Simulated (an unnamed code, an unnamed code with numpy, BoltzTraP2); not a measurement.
# KYSe2 (invented, CuAu-ordered zincblende type): band edges, effective masses and transport, part 2 of 2

Wanted: the gap, valleys, effective masses and constant-relaxation-time transport of KYSe2 (invented, CuAu-ordered zincblende type).

unnamed code; DFT LDA, scalar-relativistic, plane waves, PAW.

So far, gap on the ground-state mesh (eV): step 2 (a first look on a coarse mesh) 1.78; step 3 (rough relaxation) 2.54; step 4 (relaxing the structure) 2.53; step 5 (tighter thresholds) 2.53; step 7 (curvature at the band edges) 2.53.

**8. Transport from the interpolated bands**

Boltzmann transport with one relaxation time: doping only moves the chemical potential, and τ drops out of the Seebeck and Hall coefficients.

This step: DFT LDA, scalar-relativistic, plane waves, PAW (unnamed code with numpy post-processing).

This step gave:

```yaml
hole_density_of_states_mass_at_300_k: 5.73 m_e, all valleys
electron_density_of_states_mass_at_300_k: 0.987 m_e, all valleys; rough where light
gap_used: 2.528 eV
```

Rigid bands, constant relaxation time; rows that the mesh does not resolve are left out; y agrees with x. Transport, by row, the first 40 of 48 rows:

```tsv
T (K)	doping (cm^-3, + holes)	mu - E_VBM (eV)	S x (uV/K)	S z (uV/K)	sigma/tau x (1/(Ω m s))	sigma/tau z (1/(Ω m s))	kappa_e/tau x (W/(m K s))	kappa_e/tau z (W/(m K s))	S² sigma/tau x (W/(m K² s))	S² sigma/tau z (W/(m K² s))	R_H, B along z (cm³/C)	Lorenz number (1e-8 V²/K²)	conductivity mass (m_e)	minority/majority carriers	mean S with tau ~ 1/DOS (uV/K)
300	-1.00e21	2.671	-96.3	-68.9	2.72e19	3.23e18	1.62e14	2.10e13	2.53e11	1.54e10	-0.00735	2	1.47	4.70e-46	-65.6
300	-3.00e20	2.608	-179.8	-112.1	8.43e18	1.50e18	4.93e13	9.34e12	2.72e11	1.89e10	-0.0274	1.96	1.38	1.70e-44	-5.5
300	-1.00e20	2.571	-247.7	-157.3	3.07e18	7.60e17	2.10e13	4.54e12	1.89e11	1.88e10	-0.0875	2.24	1.22	2.20e-43	-43.8
300	-3.00e19	2.536	-321.7	-224.2	1.02e18	3.13e17	8.13e12	1.80e12	1.05e11	1.57e10	-0.298	2.57	1.08	2.90e-42	-123.8
300	-1.00e19	2.506	-399.8	-302	3.58e17	1.20e17	3.07e12	6.79e11	5.72e10	1.10e10	-0.897	2.72	1.01	2.70e-41	-207.8
300	-3.00e18	2.474	-495.8	-398.5	1.10e17	3.84e16	9.71e11	2.15e11	2.70e10	6.10e9	-2.98	2.78	0.982	3.10e-40	-306.8
300	-1.00e18	2.446	-588	-490.9	3.69e16	1.31e16	3.29e11	7.27e10	1.28e10	3.15e9	-8.95	2.8	0.972	2.80e-39	-400
300	-1.00e17	2.386	-785.2	-688.3	3.71e15	1.32e15	3.32e10	7.32e9	2.29e9	6.24e8	-89.5	2.81	0.968	2.90e-37	-597.7
300	1.00e17	0.2105	915.4	845.1	1.67e15	1.21e14	8.19e9	4.09e8	1.40e9	86200000	67.3	1.62	2.45	2.90e-37	867
300	1.00e18	0.151	717	646.7	1.67e16	1.21e15	8.19e10	4.09e9	8.57e9	5.04e8	6.73	1.62	2.45	2.90e-39	668.7
300	3.00e18	0.1225	622.3	552.1	5.00e16	3.61e15	2.46e11	1.23e10	1.94e10	1.10e9	2.24	1.62	2.45	3.20e-40	574.1
300	1.00e19	0.0912	518.7	448.5	1.67e17	1.20e16	8.20e11	4.09e10	4.48e10	2.41e9	0.672	1.62	2.45	2.80e-41	470.6
300	3.00e19	0.0623	424.4	354.2	5.00e17	3.54e16	2.46e12	1.23e11	9.00e10	4.44e9	0.223	1.63	2.45	3.10e-42	376.9
300	1.00e20	0.0295	321.8	252.1	1.66e18	1.12e17	8.24e12	4.08e11	1.72e11	7.13e9	0.0664	1.64	2.46	2.60e-43	276.2
300	3.00e20	-0.0037	230.3	162.4	4.94e18	2.93e17	2.50e13	1.22e12	2.62e11	7.73e9	0.0217	1.68	2.49	2.40e-44	189.6
300	1.00e21	-0.051	136.4	81.8	1.59e19	6.57e17	8.58e13	4.02e12	2.96e11	4.40e9	0.00625	1.8	2.61	1.20e-45	106.1
600	-1.00e21	2.657	-148.7	-117.1	2.77e19	3.11e18	2.91e14	3.30e13	6.13e11	4.26e10	-0.00701	1.75	1.44	4.80e-23	-94.4
600	-3.00e20	2.567	-245.7	-192.8	8.41e18	1.18e18	8.47e13	1.20e13	5.08e11	4.37e10	-0.025	1.68	1.41	9.20e-22	-114.9
600	-1.00e20	2.502	-335.4	-271.3	2.85e18	4.51e17	2.91e13	4.53e12	3.21e11	3.32e10	-0.0772	1.7	1.37	9.60e-21	-179
600	-3.00e19	2.437	-436.2	-367.1	8.65e17	1.45e17	8.96e12	1.44e12	1.65e11	1.96e10	-0.261	1.72	1.35	1.10e-19	-271.7
600	-1.00e19	2.38	-529.9	-459.1	2.90e17	4.96e16	3.02e12	4.91e11	8.13e10	1.04e10	-0.786	1.73	1.34	1.00e-18	-363.2
600	-3.00e18	2.317	-633.2	-561.9	8.70e16	1.50e16	9.08e11	1.48e11	3.49e10	4.74e9	-2.62	1.73	1.34	1.10e-17	-465.8
600	-1.00e18	2.26	-727.8	-656.3	2.90e16	5.01e15	3.03e11	4.96e10	1.54e10	2.16e9	-7.88	1.73	1.34	1.00e-16	-560.1
600	-1.00e17	2.141	-926.2	-854.6	2.90e15	5.02e14	3.03e10	4.96e9	2.49e9	3.67e8	-78.8	1.73	1.34	1.00e-14	-758.4
600	1.00e17	0.4761	984.2	968.8	1.48e15	7.02e13	1.11e10	1.08e9	1.43e9	65900000	65.2	1.29	2.8	1.00e-14	957.4
600	1.00e18	0.357	785.8	770.4	1.48e16	7.02e14	1.11e11	1.08e10	9.12e9	4.17e8	6.52	1.29	2.8	1.00e-16	759
600	3.00e18	0.3002	691.1	675.8	4.43e16	2.10e15	3.34e11	3.23e10	2.12e10	9.61e8	2.17	1.29	2.8	1.20e-17	664.3
600	1.00e19	0.2378	587.4	572.3	1.48e17	7.00e15	1.11e12	1.08e11	5.09e10	2.29e9	0.652	1.29	2.8	1.00e-18	560.7
600	3.00e19	0.1807	492.8	478.2	4.42e17	2.09e16	3.34e12	3.24e11	1.07e11	4.78e9	0.217	1.29	2.8	1.10e-19	466.3
600	1.00e20	0.1172	389.2	376.7	1.47e18	6.85e16	1.11e13	1.08e12	2.23e11	9.73e9	0.0651	1.29	2.81	1.00e-20	363.4
600	3.00e20	0.0568	295.1	288.6	4.37e18	1.96e17	3.33e13	3.26e12	3.81e11	1.64e10	0.0216	1.3	2.84	1.00e-21	271.3
600	1.00e21	-0.0179	193.1	208.6	1.41e19	5.81e17	1.11e14	1.09e13	5.26e11	2.53e10	0.00645	1.34	2.94	7.30e-23	175.8
900	-1.00e21	2.632	-180.8	-146.6	2.77e19	2.87e18	3.95e14	3.69e13	9.04e11	6.16e10	-0.00671	1.58	1.45	3.20e-15	-126.6
900	-3.00e20	2.511	-282.2	-238.1	8.35e18	9.89e17	1.15e14	1.24e13	6.65e11	5.61e10	-0.0234	1.52	1.43	5.10e-14	-186.1
900	-1.00e20	2.419	-375.7	-326.8	2.80e18	3.51e17	3.81e13	4.36e12	3.95e11	3.75e10	-0.0713	1.5	1.42	5.00e-13	-263.4
900	-3.00e19	2.323	-478.8	-428	8.41e17	1.08e17	1.14e13	1.34e12	1.93e11	1.98e10	-0.239	1.5	1.42	5.80e-12	-360.7
900	-1.00e19	2.237	-573.3	-521.9	2.81e17	3.64e16	3.81e12	4.49e11	9.22e10	9.90e9	-0.719	1.5	1.41	5.30e-11	-453.5
900	-3.00e18	2.143	-677	-625.4	8.42e16	1.09e16	1.14e12	1.35e11	3.86e10	4.28e9	-2.4	1.5	1.41	5.90e-10	-556.6
900	-1.00e18	2.058	-771.6	-720	2.81e16	3.65e15	3.82e11	4.50e10	1.67e10	1.89e9	-7.2	1.5	1.41	5.30e-9	-651.1
900	-1.00e17	1.88	-970	-918.4	2.81e15	3.65e14	3.82e10	4.50e9	2.64e9	3.08e8	-72	1.5	1.41	5.30e-7	-849.4
```

Mean of the diagonal. The Seebeck coefficient by p-type doping:

```tsv
p-type doping (cm^-3)	300 K (μV/K)	600 K (μV/K)	900 K (μV/K)
1.0e17	892	979	1031
1.0e18	694	781	832
3.0e18	599	686	738
1.0e19	495	582	634
3.0e19	401	488	540
1.0e20	299	385	436
3.0e20	208	293	343
1.0e21	118	198	243
```

The density of states has structure finer than the step of the table below, so its rows give means over 0.1 eV, whole bins alone (the curve runs from -1.5 to 4.02 eV). Peaks (eV: height): -1.08: 17.6, -0.70: 9.36, -0.36: 6.88, -0.16: 7.57, 3.30: 8.05, 3.98: 18.7.

The density of states by energy, zero at the valence-band maximum; means over each step:

```tsv
energy (eV)	density of states (states/eV/cell)
-1.4	6.91
-1.3	8.47
-1.2	10.8
-1.1	14.1
-1.0	3.98
-0.9	2.12
-0.8	6.02
-0.7	8.27
-0.6	3.87
-0.5	3.06
-0.4	4.53
-0.3	4.52
-0.2	5.27
-0.1	4.55
0.0	1.07
0.1	0
0.2	0
0.3	0
0.4	0
0.5	0
0.6	0
0.7	0
0.8	0
0.9	0
1.0	0
1.1	0
1.2	0
1.3	0
1.4	0
1.5	0
1.6	0
1.7	0
1.8	0
1.9	0
2.0	0
2.1	0
2.2	0
2.3	0
2.4	0
2.5	0.00695
2.6	0.980
2.7	2.04
2.8	2.04
2.9	2.18
3.0	2.53
3.1	2.95
3.2	4.11
3.3	6.10
3.4	4.56
3.5	3.76
3.6	3.40
3.7	3.20
3.8	2.93
3.9	6.36
```

Settings: bands on 14×14×8 points, 1174 star functions (5 a point), sums on 81×81×48; no shift of the gap.

The thermal density-of-states mass of electrons, 0.99 mₑ, differs from 0.41 mₑ from the curvature and the valley count: further valleys within a few kT add their states.

**9. BoltzTraP2**

BoltzTraP2 reads the same dense bands, as an independent check.

This step: DFT LDA, scalar-relativistic, plane waves, PAW; rigid bands, constant relaxation time (BoltzTraP2 26.3.1).

On the command line:

```
$ btp2 -vv -n 2 interpolate -m 5 -e -0.12 -E 0.12 boltztrap.boltztrap
$ btp2 -vv -n 2 integrate interpolation.bt2 300:1000:300
```

Wall time 6.4 s (2 threads of Arm Neoverse N1, shared host); peak memory 0.74 GiB.

Resolved: 1.6 or more steps of the interpolation mesh to the thermal or Fermi wavevector, and some 400 points in the thermal shell; interpolated between the rows of .condtens and .halltens to the stated doping; y agrees with x. Transport, by row:

```tsv
T (K)	doping (cm^-3, + holes)	mu - E_VBM (eV)	S x (uV/K)	S z (uV/K)	sigma/tau x (1/(Ω m s))	sigma/tau z (1/(Ω m s))	kappa_e/tau x (W/(m K s))	kappa_e/tau z (W/(m K s))	R_H xyz, B along z (cm³/C)	resolved by the mesh
300	-1.00e21	2.671	-94.2	-65.1	2.73e19	3.15e18	1.62e14	2.10e13	-0.00736	yes
300	-3.00e20	2.608	-180.4	-111.5	8.44e18	1.50e18	4.85e13	9.18e12	-0.0275	yes
300	-1.00e20	2.571	-250	-152.5	3.03e18	7.64e17	2.05e13	4.68e12	-0.0885	no
300	-3.00e19	2.535	-322.6	-219.1	1.00e18	3.20e17	8.18e12	1.80e12	-0.303	yes
300	-1.00e19	2.505	-398.4	-299	3.54e17	1.24e17	3.14e12	6.59e11	-0.909	yes
300	-1.00e18	2.445	-585.4	-489.9	3.68e16	1.34e16	3.38e11	6.89e10	-9.04	yes
300	1.00e18	0.1511	717	646.6	1.67e16	1.20e15	8.23e10	4.04e9	6.78	yes
300	1.00e19	0.0914	518.8	448.5	1.66e17	1.20e16	8.26e11	4.08e10	0.677	yes
300	3.00e19	0.0624	424.5	354.3	4.99e17	3.53e16	2.48e12	1.23e11	0.225	yes
300	1.00e20	0.0295	322	252.2	1.66e18	1.12e17	8.29e12	4.08e11	0.0668	yes
300	3.00e20	-0.0038	230.7	162.5	4.95e18	2.93e17	2.50e13	1.22e12	0.0217	yes
300	1.00e21	-0.0511	136.7	81.6	1.60e19	6.57e17	8.59e13	4.03e12	0.00625	yes
600	-1.00e21	2.657	-148.3	-117.7	2.77e19	3.06e18	2.92e14	3.34e13	-0.00703	yes
600	-3.00e20	2.566	-245.5	-191.2	8.40e18	1.17e18	8.46e13	1.22e13	-0.025	yes
600	-1.00e20	2.502	-335.3	-268.7	2.84e18	4.51e17	2.91e13	4.61e12	-0.0775	yes
600	-3.00e19	2.437	-436.1	-364.2	8.62e17	1.46e17	8.95e12	1.47e12	-0.262	yes
600	-1.00e19	2.379	-529.7	-456.2	2.89e17	4.98e16	3.01e12	4.99e11	-0.79	yes
600	-1.00e18	2.26	-727.6	-653.4	2.89e16	5.04e15	3.02e11	5.03e10	-7.92	yes
600	1.00e18	0.3571	785.6	770.1	1.48e16	7.02e14	1.11e11	1.07e10	6.54	yes
600	1.00e19	0.2379	587.3	572.2	1.48e17	7.01e15	1.11e12	1.08e11	0.654	yes
600	3.00e19	0.1807	492.7	478.2	4.43e17	2.09e16	3.33e12	3.23e11	0.218	yes
600	1.00e20	0.1172	389.1	376.7	1.47e18	6.86e16	1.11e13	1.08e12	0.0652	yes
600	3.00e20	0.0568	295	288.7	4.38e18	1.97e17	3.33e13	3.26e12	0.0217	yes
600	1.00e21	-0.018	192.9	208.7	1.41e19	5.81e17	1.10e14	1.09e13	0.00647	yes
900	-1.00e21	2.632	-180.8	-147.5	2.76e19	2.84e18	3.96e14	3.71e13	-0.00672	yes
900	-3.00e20	2.511	-282.2	-237.9	8.34e18	9.83e17	1.15e14	1.26e13	-0.0234	yes
900	-1.00e20	2.419	-375.6	-326.1	2.79e18	3.50e17	3.81e13	4.43e12	-0.0715	yes
900	-3.00e19	2.323	-478.8	-427.2	8.40e17	1.08e17	1.14e13	1.36e12	-0.24	yes
900	-1.00e19	2.237	-573.2	-521	2.80e17	3.62e16	3.82e12	4.56e11	-0.721	yes
900	-1.00e18	2.058	-771.5	-718.9	2.80e16	3.64e15	3.80e11	4.53e10	-7.22	yes
900	1.00e18	0.58	814.3	868	1.30e16	6.79e14	1.16e11	1.60e10	7.04	yes
900	1.00e19	0.4013	615.9	669.8	1.30e17	6.79e15	1.16e12	1.60e11	0.704	yes
900	3.00e19	0.3158	521.2	575.5	3.90e17	2.03e16	3.47e12	4.79e11	0.235	yes
900	1.00e20	0.2213	417.4	473.2	1.30e18	6.76e16	1.16e13	1.59e12	0.0705	yes
900	3.00e20	0.1329	322.6	382.4	3.85e18	2.01e17	3.47e13	4.72e12	0.0236	yes
900	1.00e21	0.0281	218.4	291	1.24e19	6.62e17	1.15e14	1.51e13	0.00717	yes
```

Where its mesh resolves the carriers it lies within 3 µV/K of the own sums, in the mean over directions.

**10. What came out**

```yaml
gap: 2.528 eV, direct
valence_band_maximum: Γ
conduction_band_minimum: Γ
electron_masses_m: 0.352, 0.352, 0.558
hole_masses_along_100_from_the_top_branch_down_m: 5.51, 0.461
hole_masses_along_001_from_the_top_branch_down_m: 7.44, 7.44
seebeck_coefficient_at_300_k_n_type_1e19_cm_minus3_x_y_z: -400, -400, -302 µV/K
seebeck_coefficient_at_300_k_p_type_1e19_cm_minus3_x_y_z: 519, 519, 448 µV/K
```

What this shows: KYSe2 (invented, CuAu-ordered zincblende type) has a direct gap of 2.53 eV at this level, from Γ to Γ, with conductivity masses of 0.40 mₑ (from the curvature) for electrons and 2.5 mₑ (thermal average) for holes. The thermal electron mass at 300 K is 0.97 mₑ, far from the curvature value, so the band is not a simple parabola over kT or further valleys take part. The conduction valley is anisotropic: its heaviest mass is 1.6 times its lightest. A second conduction valley lies only 0.078 eV higher and fills at high doping or temperature. The valence top is 2-fold degenerate, so holes have several branches whose masses depend on direction. At 1e20 cm⁻³ and 300 K the power factor over τ is about equal for electrons and holes. BoltzTraP2 and the finer own interpolation differ by 0 µV/K in the median over 35 shared points, 3 at most. Between 1e17 and 1e18 cm⁻³ the Seebeck coefficient of holes falls by 198 µV/K, the (k/e) ln 10 = 198 µV/K a decade of a non-degenerate gas. At 300 K and 1e18 cm⁻³ the electrons give a Lorenz number of 2.80e-8 V²/K², against 1.86e-8 for one parabolic band: non-parabolic or further bands raise it, and so does an edge that the interpolation resolves poorly, so the value is rough. The order of the valleys is fragile: by their volume potentials in LDA the M valley drops below the Γ valley at a volume change of about -3.6 %. Semilocal functionals usually give gaps that are too small, and light masses that are too light along with them. Spin–orbit coupling is left out, which can shift and split bands of the heavier elements. The structure was built on a prototype and is not known to exist; its stability against other structures was not tested.

[Launcher and loader lines and one remark on files are left out of these logs.]

[Logs are printed without paths, hosts, clocks, repeated set-up lines and the standing remarks that a program may print on its own settings, such as how far it seeks lower states.]

[Hosts, paths, dates, database ids (printed as entryN), source tags and the programs' standing remarks are cut or masked in the printed files.]
